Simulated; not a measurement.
## Ionisation potential and electron affinity of SnS (puckered)

Wanted: ionisation potential and electron affinity of SnS (puckered) from density functionals and G0W0.

Calculated with an electronic-structure code; density functionals and G0W0, plane waves, PAW, Coulomb interaction cut off across the vacuum.

This is a report of a sequence of runs, with most program output left out.

**1. The starting structure**

The cell holds 12 atoms: 6 Sn and 6 S. Cell: a = 4.264 Å, b = 4.019 Å, c = 51.300 Å, α = 90.0°, β = 90.0°, γ = 90.0°. Regions: layer 1, 4 atoms (2 Sn and 2 S); layer 2, 4 atoms (2 Sn and 2 S); layer 3, 4 atoms (2 Sn and 2 S). Vacuum lies along c.

The structure was relaxed with PBE-D3(BJ). The runs that relaxed it are not among those shown. The default PAW set here is soft_2. Its files were made with PBE. The Coulomb interaction is cut off across the vacuum.

**2. PBE, 4×6×1 mesh**

The cheap functional maps the bands first; the places of the edges decide which points the dearer methods must see.

This step: DFT, PBE, plane waves, PAW.

The input, input.yaml:

```yaml
crystal:
  lattice:
    - [4.2639620041, 0.0, 0.0]
    - [0.0, 4.0191213987, 0.0]
    - [0.0, 0.0, 51.3]
  atoms:
    - { symbol: Sn, position: [0.1039745906, 0.25, 0.3632162494] }
    - { symbol: Sn, position: [0.6094063758, 0.75, 0.4199363656] }
    - { symbol: S, position: [0.5243604677, 0.75, 0.3693505101] }
    - { symbol: S, position: [0.0250223334, 0.25, 0.4136603584] }
    - { symbol: Sn, position: [0.8941586969, 0.75, 0.5285210091] }
    - { symbol: Sn, position: [0.3941586969, 0.25, 0.4714789909] }
    - { symbol: S, position: [0.4830775357, 0.25, 0.5223380763] }
    - { symbol: S, position: [0.9830775357, 0.75, 0.4776619237] }
    - { symbol: Sn, position: [0.1094063758, 0.25, 0.5800636344] }
    - { symbol: Sn, position: [0.6039745906, 0.75, 0.6367837506] }
    - { symbol: S, position: [0.5250223334, 0.75, 0.5863396416] }
    - { symbol: S, position: [0.0243604677, 0.25, 0.6306494899] }
  periodic: [true, true, false]
kpoints:
  mp_grid: { grid: [4, 6, 1] }
  band_path:
    path: [[0, 0, 0], [0.5, 0, 0], [0.5, 0.5, 0], [0, 0.5, 0], [0, 0, 0]]
    npoints: 10
hamiltonian:
  xc: pbe
scf:
  occupations: { method: fermi_dirac, width: 0.02 }
  n_extra_bands: 8
output:
  eigenvalues: true
  write_density: true
  write_potential: true
  elf: true
  volumetric_format: npy
```

Started as:

```sh
dft run input.yaml --threads 3 --pin off --max-ram 92160MiB --backend cuda --events-out ev --progress --plain --runs-dir out --devices 1 --max-vram 13GiB  # rebuilt from the run's record
```

The job ended after 11 s (1 × NVIDIA H100 80GB HBM3 (shared by 6 runs) with 3 threads of AMD EPYC 7R13 (Zen 3), shared host; peak memory 1.3 GiB; 23 s of CPU time).

Numbers from this step:

```yaml
filled_bands: 60
gap: 0.9182 eV
valence_top_at: k = (0.450, 0.000, 0.000)
conduction_bottom_at: k = (0.000, 0.333, 0.000)
least_direct_gap: 1.187 eV
cell_height: 51.3 Å
thickness_between_outer_atoms: 14.03 Å
ionisation_potential_top_face: 4.322 eV
electron_affinity_top_face: 3.404 eV
```

The gap is indirect, with the least direct gap 0.27 eV higher.

The planar mean of the electrostatic potential energy oscillates, so the rows of the table below give means over windows of 2.78 Å about each position, cut where the curve ends. Its maxima inside the range that stand out by 2 % of the span (Å: eV): -5.6: -2.29, -2.9: -2.14, 0.0: -2.26, 2.9: -2.14, 5.6: -2.29. Its minima: -6.6: -11.0, -4.6: -11.0, -1.0: -11.0, 1.0: -11.0, 4.6: -11.0, 6.6: -11.0.

Table of planar mean of the electrostatic potential energy by height above the sheet's middle; means over each step:

```csv
height above the sheet's middle (Å),planar mean of the electrostatic potential energy (eV)
-12.57,-7.5e-5
-9.79,-0.119
-7.02,-6.40
-4.24,-6.60
-1.46,-6.59
1.32,-6.61
4.10,-6.59
6.88,-6.46
9.66,-0.171
12.44,-1.0e-4
```

**3. HSE06, 4×6×1 mesh**

The screened hybrid is the usual rung above semilocal functionals: a quarter of exact exchange, cut off beyond a few ångström.

This step: DFT, HSE06, plane waves, PAW.

input.yaml, as its differences from that of step 2:

```diff
@@ -22,8 +22,14 @@
   band_path:
-    path: [[0, 0, 0], [0.5, 0, 0], [0.5, 0.5, 0], [0, 0.5, 0], [0, 0, 0]]
-    npoints: 10
+    path:
+      - [0.0, 0.0, 0.0]
+      - [0.5, 0.0, 0.0]
+      - [0.5, 0.5, 0.0]
+      - [0.0, 0.5, 0.0]
+      - [0.45, 0.0, 0.0]
+      - [0.0, 0.3333333333, 0.0]
+    npoints: 1
 hamiltonian:
-  xc: pbe
+  xc: hse06
 scf:
-  occupations: { method: fermi_dirac, width: 0.02 }
+  occupations: { method: fixed }
   n_extra_bands: 8
@@ -31,5 +37 @@
   eigenvalues: true
-  write_density: true
-  write_potential: true
-  elf: true
-  volumetric_format: npy
```

The job ended after 2 min (1 × NVIDIA H100 80GB HBM3 (shared by 6 runs) with 3 threads; peak memory 2.6 GiB; 3.1 min of CPU time).

Numbers from this step:

| Property | Result |
| --- | --- |
| gap | 1.293 eV |
| valence top at | k = (0.450, 0.000, 0.000) |
| conduction bottom at | k = (0.000, 0.333, 0.000) |
| least direct gap | 1.659 eV |
| cell height | 51.3 Å |
| thickness between outer atoms | 14.03 Å |
| ionisation potential (top face) | 4.539 eV |
| electron affinity (top face) | 3.247 eV |
| exact-exchange fraction | 0.25 |

The gap stands +0.37 eV against PBE.

**4. G0W0@PBE, 765 bands, 6×6×1 mesh**

G0W0 replaces the xc potential by the self-energy, built once from these orbitals. Only a window of levels is corrected, while the sums run over the empty bands that the input names.

This step: G0W0 on PBE, plane waves, PAW.

input.yaml, as its differences from that of step 3:

```diff
@@ -20,18 +20,12 @@
 kpoints:
-  mp_grid: { grid: [4, 6, 1] }
-  band_path:
-    path:
-      - [0.0, 0.0, 0.0]
-      - [0.5, 0.0, 0.0]
-      - [0.5, 0.5, 0.0]
-      - [0.0, 0.5, 0.0]
-      - [0.45, 0.0, 0.0]
-      - [0.0, 0.3333333333, 0.0]
-    npoints: 1
+  mp_grid: { grid: [6, 6, 1] }
 hamiltonian:
-  xc: hse06
+  xc: pbe
 scf:
   occupations: { method: fixed }
-  n_extra_bands: 8
-output:
-  eigenvalues: true
+gw:
+  n_empty_bands: 705
+  ecut_chi: 50
+  qp_bands: [v4, c4]
+  qp_kpoints: band_edges
+  screening: { model: contour_deformation }
```

It took 3.6 min on 1 × NVIDIA H100 80GB HBM3 (shared by 6 runs) with 3 threads; peak memory 6.4 GiB.

This step gave:

* bands summed: 765
* plane waves in the screening matrix: 751
* G0W0 gap on the mesh: 1.242 eV
* k of the valence top: -0.5, 0, 0
* k of the conduction bottom: 0, 0.3333, 0
* starting gap on the mesh: 0.9684 eV
* least direct G0W0 gap on the computed points: 1.557 eV

The gap on the mesh goes from 0.97 eV to 1.24 eV, a correction of +0.27 eV. Between the two edge states, bare exchange in place of the xc potential would open the gap by 3.71 eV, and correlation takes back 3.43 eV. The start differs from the 0.92 eV found before because this mesh misses an edge.

**5. G0W0@PBE, 1764 bands, 6×6×1 mesh**

Bands and screening cutoff are moved together, since each hides the error of the other.

input.yaml, as its differences from that of step 4:

```diff
@@ -25,5 +25,6 @@
   occupations: { method: fixed }
+  convergence: { dr2_threshold: 1.0e-10 }
 gw:
-  n_empty_bands: 705
-  ecut_chi: 50
+  n_empty_bands: 1704
+  ecut_chi: 90.0
   qp_bands: [v4, c4]
```

Wall time 13 min (1 × NVIDIA H100 80GB HBM3 (shared by 6 runs) with 3 threads); peak memory 16 GiB; 20 min of CPU time.

Numbers from this step:

- bands summed: 1764
- plane waves in the screening matrix: 1699
- G0W0 gap on the mesh: 1.358 eV
- k of the valence top: -0.5, 0, 0
- k of the conduction bottom: 0, 0.3333, 0
- starting gap on the mesh: 0.9684 eV
- least direct G0W0 gap on the computed points: 1.658 eV

Against the run with 6×6×1 mesh, 705 empty bands, screening to 50 eV, the gap moves by +0.12 eV.

**6. Edges on one scale**

Energies in eV below the vacuum level of the top face. Times are wall times on 1 × NVIDIA H100 80GB HBM3 (shared by 6 runs) with 3 threads of AMD EPYC 7R13 (Zen 3), shared host, good to a factor of about two.

```
               level   mesh  ionisation potential  electron affinity  difference     time
                 PBE  4×6×1                  4.32               3.40        0.92     11 s
               HSE06  4×6×1                  4.54               3.25        1.29    2 min
 G0W0@PBE, 765 bands  6×6×1                  4.32               3.08        1.24  3.6 min
G0W0@PBE, 1764 bands  6×6×1                  4.64               3.28        1.36   13 min
```

**7. Outcome**

```yaml
pbe: IP 4.32 eV, EA 3.40 eV
hse06: IP 4.54 eV, EA 3.25 eV
g0w0_pbe_1764_bands_short_of_the_band_limit: IP 4.64 eV, EA 3.28 eV
estimated_g0w0_limit: IP 4.88 eV, EA 3.43 eV
known_limits: not at the basis limit; coarse mesh for a sheet; no spin-orbit coupling
```

What this shows: From 765 to 1764 bands the ionisation potential grows by +0.31 eV while the gap changes by +0.12 eV. A line in one over the bands estimates limits of 4.88 eV and 3.43 eV. The 6×6×1 mesh misses a band edge: over a band path and the mesh of a run apart the PBE gap is 0.92 eV, so the G0W0 gap over the zone may lie about 0.05 eV below its value on the mesh. Absolute G0W0 levels, the valence edge above all, usually converge more slowly with bands than the gap, and all values hold for this one mesh. The mesh in the plane is coarse for a sheet; gap and any exciton binding can still move on denser ones. The many-body steps are scalar-relativistic: spin-orbit coupling is not in them.

[Paths, hosts, dates, memory and timing lines, banners, echoed tables and standing remarks are left out of the program output.]

[Logs are printed without paths, hosts, clocks, repeated set-up lines and the standing remarks that a program may print on its own settings, such as how far it seeks lower states.]

[Runs of the session that timed out or met a known fault of the program may be left out.]

[Cells called generated may have been cut or substituted from an entry of the Crystallography Open Database or the Materials Project.]

[Hosts, paths, dates, database ids (printed as entryN), source tags and the programs' standing remarks are cut or masked in the printed files.]
